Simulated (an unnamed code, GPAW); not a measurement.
**Ballistic transport through ethene-1,2-dithiol between two Cu chains, from relaxation to T(E)**

Wanted: T(E) of ethene-1,2-dithiol between two Cu chains at a relaxed geometry in two programs, beside the unrelaxed structure.

Program: GPAW 26.7.0 and the unnamed code. Level of theory: unnamed-code plane waves; relaxation of the junction with the lead ends held, in the first sound run; inputs show where later runs differ. Results are calculated unless marked as measured.

This is a report of a sequence of runs, with most program output left out.

## 1. Starting point

The cell holds 18 atoms: 12 Cu, 2 S, 2 H and 2 C. Cell: a = 9.404 Å, b = 9.000 Å, c = 32.112 Å, α = 90.0°, β = 90.0°, γ = 90.0°. Regions: left lead, 6 atoms (6 Cu); channel, 6 atoms (2 S, 2 H and 2 C); right lead, 6 atoms (6 Cu). Vacuum lies along a and b. The structure is stacked along c, and the current runs across the ab planes.

## 2. Relaxing the atoms

Transmission follows bond lengths closely, so the atoms between the held lead ends are relaxed first, from a slightly shaken start that lets symmetry break.

Contents of input.yaml:

```yaml
crystal:
  lattice:
    - [9.4035348387, 0.0, 0.0]
    - [0.0, 9.0, 0.0]
    - [0.0, 0.0, 32.1117774331]
  atoms:
    - { symbol: Cu, position: [0.5, 0.5, 0.0358124057] }
    - { symbol: Cu, position: [0.5, 0.5, 0.107437217] }
    - { symbol: Cu, position: [0.5, 0.5, 0.1790620283] }
    - { symbol: Cu, position: [0.5, 0.5, 0.2506868396] }
    - { symbol: Cu, position: [0.4986207101, 0.4962330108, 0.3229411804] }
    - { symbol: Cu, position: [0.4964657505, 0.5067130519, 0.3947998016] }
    - { symbol: S, position: [0.3444686592, 0.5019021701, 0.4513964758] }
    - { symbol: H, position: [0.6492848353, 0.4969229581, 0.4760489285] }
    - { symbol: C, position: [0.4308114596, 0.4990686902, 0.4989418905] }
    - { symbol: C, position: [0.5724571658, 0.5035878625, 0.5015871768] }
    - { symbol: H, position: [0.3597485495, 0.5013170852, 0.5249644303] }
    - { symbol: S, position: [0.6544381569, 0.4974391617, 0.5502272213] }
    - { symbol: Cu, position: [0.5005986464, 0.4997956334, 0.6060497596] }
    - { symbol: Cu, position: [0.5022219108, 0.4978046564, 0.6783390662] }
    - { symbol: Cu, position: [0.5, 0.5, 0.7493131604] }
    - { symbol: Cu, position: [0.5, 0.5, 0.8209379717] }
    - { symbol: Cu, position: [0.5, 0.5, 0.892562783] }
    - { symbol: Cu, position: [0.5, 0.5, 0.9641875943] }
kpoints:
  mp_grid: { grid: [1, 1, 3] }
hamiltonian:
  xc: pbe
scf:
  occupations: { method: fermi_dirac, width: 0.1 }
relax:
  f_tol: 0.03
  max_steps: 80
  constraints: [{ sites: [0, 1, 2, 3, 14, 15, 16, 17] }]
```

The run is started by

```console
$ dft run input.yaml --threads 4 --pin off --max-ram 8192MiB --backend cpu --events-out ev --progress --plain --runs-dir out
```

It took 2.8 min on 4 threads of Intel Xeon Gold 6455B (Sapphire Rapids), shared host; peak memory 3.6 GiB; 11 min of CPU time.

The steps of the relaxation:

```tsv
step	energy less that of the first step (eV)	largest force component (eV/Å)
1	0.0000	2.5759
2	-0.2884	1.3249
3	-0.4745	0.5949
4	-0.5660	0.2333
5	-0.6322	0.1809
6	-0.6785	0.0969
7	-0.6853	0.1457
8	-0.7018	0.0794
9	-0.7111	0.0680
10	-0.7158	0.1544
11	-0.7199	0.1421
12	-0.7265	0.0988
13	-0.7298	0.0695
14	-0.7324	0.0482
15	-0.7339	0.0500
16	-0.7350	0.0337
17	-0.7355	0.0308
18	-0.7359	0.0197
19	-0.7360	0.0138
```

The atoms that moved most (Å):

```tsv
atom	dx	dy	dz	length
Cu14	-0.266	-0.874	0.073	0.917
Cu5	0.354	-0.835	-0.120	0.915
Cu6	-0.170	-0.182	-0.245	0.349
Cu13	0.222	-0.108	0.207	0.322
H11	-0.108	-0.113	-0.236	0.283
S7	0.143	-0.052	-0.224	0.271
S12	-0.116	0.056	0.161	0.206
H8	0.042	-0.011	0.193	0.197
```

The relaxed structure:

```cif
data_structure
_symmetry_space_group_name_H-M 'P 1'
_symmetry_Int_Tables_number 1
_cell_length_a 9.4035
_cell_length_b 9.0000
_cell_length_c 32.1118
_cell_angle_alpha 90.000
_cell_angle_beta 90.000
_cell_angle_gamma 90.000
_cell_volume 2717.68
loop_
_atom_site_label
_atom_site_type_symbol
_atom_site_fract_x
_atom_site_fract_y
_atom_site_fract_z
_atom_site_occupancy
Cu1 Cu 0.50000 0.50000 0.03581 1
Cu2 Cu 0.50000 0.50000 0.10744 1
Cu3 Cu 0.50000 0.50000 0.17906 1
Cu4 Cu 0.50000 0.50000 0.25069 1
Cu5 Cu 0.53628 0.40347 0.31920 1
Cu6 Cu 0.47836 0.48650 0.38717 1
S7 S 0.35969 0.49615 0.44441 1
H8 H 0.65371 0.49572 0.48205 1
C9 C 0.43070 0.49262 0.49356 1
C10 C 0.57122 0.49616 0.50611 1
H11 H 0.34826 0.48880 0.51761 1
S12 S 0.64209 0.50367 0.55523 1
Cu13 Cu 0.52419 0.48775 0.61250 1
Cu14 Cu 0.47388 0.40068 0.68061 1
Cu15 Cu 0.50000 0.50000 0.74931 1
Cu16 Cu 0.50000 0.50000 0.82094 1
Cu17 Cu 0.50000 0.50000 0.89256 1
Cu18 Cu 0.50000 0.50000 0.96419 1
```

Numbers from this step:

```
free energy         : -81816.5820 eV
smearing term TS    : 0.5155 eV
symmetry operations : 1
```

The relaxation lowered the energy of the cell by 0.736 eV.

## 3. Plane-wave reference (PBE)

Plane waves give the reference curve, free of the bias of atom-centred orbitals.

This step: unnamed-code plane waves; Landauer transmission by layers, zero bias (unnamed code).

Contents of input.yaml:

```yaml
crystal:
  lattice:
    - [9.4035348387, 0.0, 0.0]
    - [0.0, 9.0, 0.0]
    - [0.0, 0.0, 32.1117774331]
  atoms:
    - { symbol: Cu, position: [0.5, 0.5, 0.0358124057] }
    - { symbol: Cu, position: [0.5, 0.5, 0.107437217] }
    - { symbol: Cu, position: [0.5, 0.5, 0.1790620283] }
    - { symbol: Cu, position: [0.5, 0.5, 0.2506868396] }
    - { symbol: Cu, position: [0.5362829577, 0.4034689517, 0.3192033346] }
    - { symbol: Cu, position: [0.4783561792, 0.4865003995, 0.387169784] }
    - { symbol: S, position: [0.3596930871, 0.4961507284, 0.4444146411] }
    - { symbol: H, position: [0.6537079561, 0.4957174395, 0.4820510815] }
    - { symbol: C, position: [0.4306955815, 0.4926152991, 0.4935586685] }
    - { symbol: C, position: [0.5712249103, 0.4961638472, 0.5061101405] }
    - { symbol: H, position: [0.3482558515, 0.4888006191, 0.5176148049] }
    - { symbol: S, position: [0.6420906174, 0.5036749782, 0.5552342329] }
    - { symbol: Cu, position: [0.5241861481, 0.4877539839, 0.6125035472] }
    - { symbol: Cu, position: [0.4738834109, 0.4006787992, 0.6806107416] }
    - { symbol: Cu, position: [0.5, 0.5, 0.7493131604] }
    - { symbol: Cu, position: [0.5, 0.5, 0.8209379717] }
    - { symbol: Cu, position: [0.5, 0.5, 0.892562783] }
    - { symbol: Cu, position: [0.5, 0.5, 0.9641875943] }
kpoints:
  mp_grid: { grid: [1, 1, 3] }
hamiltonian:
  xc: pbe
scf:
  occupations: { method: fermi_dirac, width: 0.1 }
output:
  transmission:
    leads: [[0, 1]]
    e_range: [-2, 2]
    de: 0.025
    kmesh: [1, 1]
    reduced_basis: true
  write_potential: true
  write_density: true
  volumetric_format: npy
```

The job ended after 65 s (4 threads; peak memory 3.6 GiB).

Numbers from this step:

```yaml
free_energy: -81816.5819 eV
smearing_term_ts: 0.5154 eV
lead_level: 0 eV from the Fermi level
transmission_at_the_fermi_level_one_spin: 0.4788
open_channels_of_the_lead_at_the_fermi_level_one_spin: 1
step_of_the_potential_along_the_lead: 32.8 meV
offset_of_the_lead: 0 Å
filling_of_the_lead_less_its_bulk_value_in_size: 139.8 meV
conductance: 0.4554 G₀
```

One spin. Transmission, zone mean against energy, zero at the Fermi level:

```tsv
energy (eV)	transmission, zone mean
-2.000	0.881
-1.925	0.999
-1.900	0.991
-1.800	0.922
-1.700	0.639
-1.675	1.04
-1.600	0.794
-1.500	0.472
-1.450	1.04
-1.400	0.653
-1.350	1.00
-1.300	0.0876
-1.200	0.120
-1.100	0.540
-1.000	0.257
-0.900	0.482
-0.800	0.232
-0.700	0.148
-0.600	0.130
-0.500	0.0251
-0.400	0.0258
-0.300	0.0350
-0.200	0.0345
-0.100	0.0493
0.000	0.479
0.025	0.962
0.100	0.158
0.200	0.0319
0.300	0.0137
0.400	0.00801
0.500	0.00553
0.600	0.00426
0.700	0.00356
0.800	0.00317
0.900	0.00297
1.000	0.00289
1.100	0.00292
1.200	0.00304
1.300	0.00324
1.400	0.00353
1.500	0.00391
1.600	0.00439
1.700	0.00497
1.800	0.00568
1.900	0.00651
2.000	0.00748
```

One spin. The open channels, zone mean by energy, zero at the Fermi level:

```tsv
energy (eV)	open channels, zone mean
-2.000	1
-1.800	3
-1.600	3
-1.400	3
-1.200	3
-1.000	4
-0.800	6
-0.600	6
-0.400	4
-0.200	3
0.000	1
0.200	1
0.400	1
0.600	1
0.800	1
1.000	1
1.200	1
1.400	1
1.600	1
1.800	1
2.000	1
```

Crystal 0, spin -, k parallel (0, 0); distinct values, listed up to 1.5 1/Å. Im kz of the slowest decaying states against energy, zero at the Fermi level:

```tsv
energy (eV)	decay 1 (Å⁻¹)	decay 2 (Å⁻¹)	decay 3 (Å⁻¹)	decay 4 (Å⁻¹)
-2.000	0.334	0.335	0.672	1.11
-1.800	0.594	1.04	1.04	1.29
-1.600	0.501	0.943	0.944	1.27
-1.400	0.380	0.822	0.823	1.26
-1.200	0.183	0.649	0.650	1.24
-1.000	0.316	0.317	1.22	1.23
-0.800	1.20	1.21	1.22	1.34
-0.600	1.19	1.20	1.20	1.31
-0.400	0.565	0.565	1.17	1.17
-0.200	0.129	0.777	0.777	1.15
0.000	0.218	0.218	0.326	0.917
0.200	0.300	0.300	0.440	1.02
0.400	0.351	0.351	0.526	1.08
0.600	0.385	0.385	0.597	1.05
0.800	0.406	0.406	0.656	1.02
1.000	0.417	0.418	0.707	0.998
1.200	0.421	0.421	0.752	0.970
1.400	0.417	0.418	0.792	0.941
1.600	0.406	0.407	0.828	0.912
1.800	0.388	0.389	0.861	0.881
2.000	0.362	0.365	0.850	0.891
```

Crystal 0, spin -, k parallel (0, 0). The Re kz of states that move upwards by energy, zero at the Fermi level:

```tsv
energy (eV)	channel 1 (Å⁻¹)	channel 2 (Å⁻¹)	channel 3 (Å⁻¹)	channel 4 (Å⁻¹)	channel 5 (Å⁻¹)	channel 6 (Å⁻¹)
-2.000	0.574	-	-	-	-	-
-1.800	-1.26	-1.26	0.619	-	-	-
-1.600	-0.991	-0.991	0.664	-	-	-
-1.400	-0.839	-0.839	0.710	-	-	-
-1.200	-0.715	-0.715	0.759	-	-	-
-1.000	-0.603	-0.603	0.283	0.815	-	-
-0.800	-0.496	-0.496	0.439	0.593	0.594	0.882
-0.600	-0.387	-0.387	0.549	0.969	1.15	1.15
-0.400	-0.266	-0.266	0.632	1.10	-	-
-0.200	-0.0757	-0.0745	0.697	-	-	-
0.000	0.749	-	-	-	-	-
0.200	0.792	-	-	-	-	-
0.400	0.830	-	-	-	-	-
0.600	0.865	-	-	-	-	-
0.800	0.896	-	-	-	-	-
1.000	0.926	-	-	-	-	-
1.200	0.954	-	-	-	-	-
1.400	0.981	-	-	-	-	-
1.600	1.01	-	-	-	-	-
1.800	1.03	-	-	-	-	-
2.000	1.06	-	-	-	-	-
```

The electrostatic potential energy of an electron (with the applied field's), less the Fermi level, planar mean oscillates, so the rows of the table below give means over windows of 1 Å about each position, cut where the curve ends. Its maxima inside the range that stand out by 2 % of the span (Å: eV): 2.2: 4.93, 4.6: 4.90, 6.8: 4.89, 9.2: 4.72, 11.3: 4.70, 13.4: 4.53, 15.2: 4.31, 16.9: 4.32, 18.7: 4.53, 20.8: 4.71, 22.9: 4.73, 25.3: 4.89, 27.5: 4.90, 29.9: 4.93. Its first 14 minima: 1.2: 3.70, 3.4: 3.68, 5.8: 3.70, 8.0: 3.59, 10.3: 3.58, 12.5: 3.50, 14.3: 3.77, 16.1: 3.08, 17.8: 3.77, 19.6: 3.49, 21.9: 3.58, 24.1: 3.59, 26.3: 3.70, 28.7: 3.68.

Electrostatic potential energy of an electron (with the applied field's), less the Fermi level, planar mean against z; means over each step:

```tsv
z (Å)	electrostatic potential energy of an electron (with the applied field's), less the Fermi level, planar mean (eV)
0	4.77
1	3.93
2	4.65
3	4.18
4	4.28
5	4.52
6	3.98
7	4.72
8	3.79
9	4.53
10	3.86
11	4.37
12	3.96
13	4.07
14	3.97
15	4.07
16	3.31
17	4.05
18	3.92
19	4.16
20	3.86
21	4.46
22	3.80
23	4.57
24	3.78
25	4.66
26	4.09
27	4.40
28	4.41
29	4.06
30	4.73
31	3.89
```

The valence density, planar mean oscillates, so the rows of the table below give means over windows of 2.23 Å about each position, cut where the curve ends. Its maxima inside the range that stand out by 2 % of the span (Å: e/Å³): 1.2: 0.312, 3.4: 0.314, 5.8: 0.311, 8.0: 0.315, 10.3: 0.317, 12.5: 0.309, 16.1: 0.0810, 19.6: 0.311, 21.9: 0.317, 24.1: 0.315, 26.3: 0.311, 28.7: 0.314, 30.9: 0.312. Its minima: 2.2: 0.0128, 4.6: 0.0122, 6.8: 0.0128, 9.1: 0.0134, 11.3: 0.0142, 13.2: 0.0266, 18.7: 0.0265, 20.8: 0.0142, 22.9: 0.0133, 25.3: 0.0128, 27.5: 0.0122, 29.9: 0.0128.

Valence density, planar mean against z; means over each step:

z (Å), valence density, planar mean (e/Å³) and a bar from the least value:
```
     1.11      0.100 ###########################
     3.34      0.100 ###########################
     5.57      0.100 ###########################
     7.80      0.100 ###########################
    10.03      0.101 ############################
    12.26      0.102 ############################
    14.49      0.043 
    16.72      0.057 #######
    18.95      0.106 ##############################
    21.18      0.103 ############################
    23.41      0.101 ############################
    25.64      0.098 ##########################
    27.87      0.097 ##########################
    30.10      0.096 #########################
```

The largest of the program's own error estimates on the conductance is 150 %. T at the Fermi level is 0.479; the potential still steps by 32.8 meV from one lead period to the next, more than the program accepts for a lead, so the cell is too short for a firm reference, and the program's own error estimates apply.

## 4. Double-zeta polarised basis

The script solves lead and junction separately, takes H and S in the orbital basis, and joins semi-infinite leads through their self-energies; the dzp basis is the working standard.

This step: GPAW LCAO, PAW setups; Landauer transmission from Green's functions with principal layers (ASE), zero bias (GPAW 26.7.0).

Contents of run.py:

```python
import json
import numpy as np
from ase import Atoms
from ase.transport.calculators import TransportCalculator
from gpaw import GPAW, FermiDirac
from gpaw.lcao.tools import get_lcao_hamiltonian
from scipy.linalg import eigh

# The junction with lead layers at both ends, along the third cell vector
device = Atoms(
    ['Cu', 'Cu', 'Cu', 'Cu', 'Cu', 'Cu', 'S', 'H', 'C', 'C', 'H', 'S', 'Cu', 'Cu', 'Cu', 'Cu', 'Cu', 'Cu'],
    positions=[
        [4.70177, 4.50000, 1.15000],
        [4.70177, 4.50000, 3.45000],
        [4.70177, 4.50000, 5.75000],
        [4.70177, 4.50000, 8.05000],
        [5.04296, 3.63122, 10.25019],
        [4.49824, 4.37850, 12.43271],
        [3.38239, 4.46536, 14.27094],
        [6.14717, 4.46146, 15.47952],
        [4.05006, 4.43354, 15.84905],
        [5.37153, 4.46547, 16.25210],
        [3.27484, 4.39921, 16.62153],
        [6.03792, 4.53307, 17.82956],
        [4.92920, 4.38979, 19.66858],
        [4.45618, 3.60611, 21.85562],
        [4.70177, 4.50000, 24.06178],
        [4.70177, 4.50000, 26.36178],
        [4.70177, 4.50000, 28.66178],
        [4.70177, 4.50000, 30.96178]],
    cell=[[9.40353, 0.0, 0.0], [0.0, 9.0, 0.0], [0.0, 0.0, 32.11178]],
    pbc=True)

# One principal layer of the lead: the first 3 atoms of the device
lead = Atoms(
    ['Cu', 'Cu', 'Cu'],
    positions=[
        [4.70177, 4.50000, 1.15000],
        [4.70177, 4.50000, 3.45000],
        [4.70177, 4.50000, 5.75000]],
    cell=[[9.40353, 0.0, 0.0], [0.0, 9.0, 0.0], [0.0, 0.0, 6.9]],
    pbc=True)

settings = dict(mode='lcao', basis='dzp', xc='PBE', h=0.2,
                occupations=FermiDirac(0.1), maxiter=250,
                mixer=dict(beta=0.1, nmaxold=8, weight=100.0),
                convergence=dict(density=0.0001))
energies = np.arange(-2, 2 + 1e-9, 0.025)
eta = 0.0001
n1, n2 = 1, 1
# k and -k transmit alike, so half of the mesh across the current serves
mesh = [(i, j) for i in range(n1) for j in range(n2) if (i, j) <= (-i % n1, -j % n2)]
weights = np.array([1 if (i, j) == (-i % n1, -j % n2) else 2 for i, j in mesh]) / (n1 * n2)

# [... helper functions left out ...]
fermi_lead = ground_state(lead, (1, 1, 16), 'lead.txt')
fermi_device = ground_state(device, (1, 1, 3), 'device.txt')
# [... loop over the mesh left out, but for ...]
        # Shift the lead onto the potential of the device's first layer
        shift = ((H[:, 0, 0] - H0[:, 0, 0]) / S0[0, 0]).real.mean()
# [...]
kT = 8.617333e-5 * 300
bias = [0.1, 0.2, 0.5, 1.0, 1.5, 2.0]
# [... integrals and printing left out ...]
```

The run is started by

```console
$ OMP_NUM_THREADS=1 OPENBLAS_NUM_THREADS=1 python run.py
```

Numbers from this step:

| Item | Value |
| --- | --- |
| conductance | 0.4184 G₀ |
| largest coupling past the next principal layer | 4.59e-5 eV |
| largest misfit of the first principal layer | 0.05742 eV |
| shift that aligns the lead | -0.02137 eV |
| basis functions of the junction | 242 |
| basis functions of a principal layer | 45 |
| transmission at the Fermi level (one spin) | 0.4848 |

One spin. Transmission, zone mean against energy, zero at the Fermi level:

energy (eV), transmission, zone mean and a bar:
```
   -2.000      0.855 ##########################
   -1.950      0.997 ##############################
   -1.900      0.934 ############################
   -1.800      0.823 #########################
   -1.700      0.408 ############
   -1.600      0.658 ####################
   -1.500      0.562 #################
   -1.425      0.901 ###########################
   -1.400      0.822 #########################
   -1.375      0.976 #############################
   -1.325      0.990 ##############################
   -1.300      0.599 ##################
   -1.200      0.509 ###############
   -1.100      0.239 #######
   -1.000      0.122 ####
   -0.900      0.219 #######
   -0.800      0.184 #####
   -0.700      0.125 ####
   -0.600      0.059 ##
   -0.500      0.043 #
   -0.400      0.023 #
   -0.300      0.029 #
   -0.200      0.051 #
   -0.100      0.049 #
    0.000      0.485 ###############
    0.025      0.982 ##############################
    0.100      0.116 ###
    0.200      0.023 #
    0.300      0.010 
    0.400      0.006 
    0.500      0.004 
    0.600      0.003 
    0.700      0.003 
    0.800      0.002 
    0.900      0.002 
    1.000      0.002 
    1.100      0.002 
    1.200      0.002 
    1.300      0.003 
    1.400      0.003 
    1.500      0.003 
    1.600      0.004 
    1.700      0.005 
    1.800      0.006 
    1.900      0.007 
    2.000      0.008
```

Not self-consistent under bias; the bias window is split evenly. The current through one cell, from the zero-bias transmission by bias:

```tsv
bias (V)	current through one cell, from the zero-bias transmission (μA)
0.100	2.96
0.200	4.71
0.500	6.10
1.000	6.79
1.500	8.85
2.000	12.7
```

Table of transmission of the three most open eigenchannels by energy, zero at the Fermi level:

```tsv
energy (eV)	channel 1	channel 2	channel 3
-2.000	0.855	0	0
-1.900	0.934	0	0
-1.800	0.823	0	0
-1.700	0.380	0.0280	5.0e-6
-1.600	0.648	0.0101	7.2e-5
-1.500	0.534	0.0269	6.7e-4
-1.400	0.811	0.00588	0.00489
-1.300	0.309	0.290	5.2e-7
-1.200	0.463	0.0395	0.00573
-1.100	0.181	0.0522	0.00477
-1.000	0.0832	0.0329	0.00497
-0.900	0.196	0.0155	0.00676
-0.800	0.160	0.0158	0.00754
-0.700	0.112	0.00870	0.00361
-0.600	0.0500	0.00663	0.00278
-0.500	0.0386	0.00253	0.00185
-0.400	0.0226	2.9e-4	1.6e-4
-0.300	0.0284	1.2e-4	3.0e-5
-0.200	0.0510	5.9e-5	5.6e-6
-0.100	0.0488	0	0
0.000	0.485	0	0
0.100	0.116	0	0
0.200	0.0230	0	0
0.300	0.00977	0	0
0.400	0.00567	0	0
0.500	0.00392	0	0
0.600	0.00304	0	0
0.700	0.00256	0	0
0.800	0.00231	0	0
0.900	0.00219	0	0
1.000	0.00217	0	0
1.100	0.00224	0	0
1.200	0.00238	0	0
1.300	0.00259	0	0
1.400	0.00290	0	0
1.500	0.00332	0	0
1.600	0.00387	0	0
1.700	0.00459	0	0
1.800	0.00552	0	0
1.900	0.00672	0	0
2.000	0.00826	0	0
```

At the Fermi level T is 0.485 against 0.479 in plane waves. Couplings past the next layer reach 4.6e-5 eV, small enough to drop; the matrix elements of the cell's first layer differ from the bulk lead's by up to 0.057 eV. That layer keeps its own values in the calculation, and only beyond it is the lead taken as perfect. The Fermi levels of lead and junction count from different zeros of potential, one for each periodic cell; with both set to zero, the small remaining shift is what aligns them. By hand: G = 0.4184 × 77.48 μS = 32.4 μS, a resistance of 30.8 kΩ; at 0.1 V a linear junction would pass 3.24 μA, and the integral over the bias window gives 2.96 μA.

(Part 1 of 2 ends here.)

[Logs are printed without paths, hosts, clocks, repeated set-up lines and the standing remarks that a program may print on its own settings, such as how far it seeks lower states.]

[Hosts, paths, dates, database ids (printed as entryN), source tags and the programs' standing remarks are cut or masked in the printed files.]
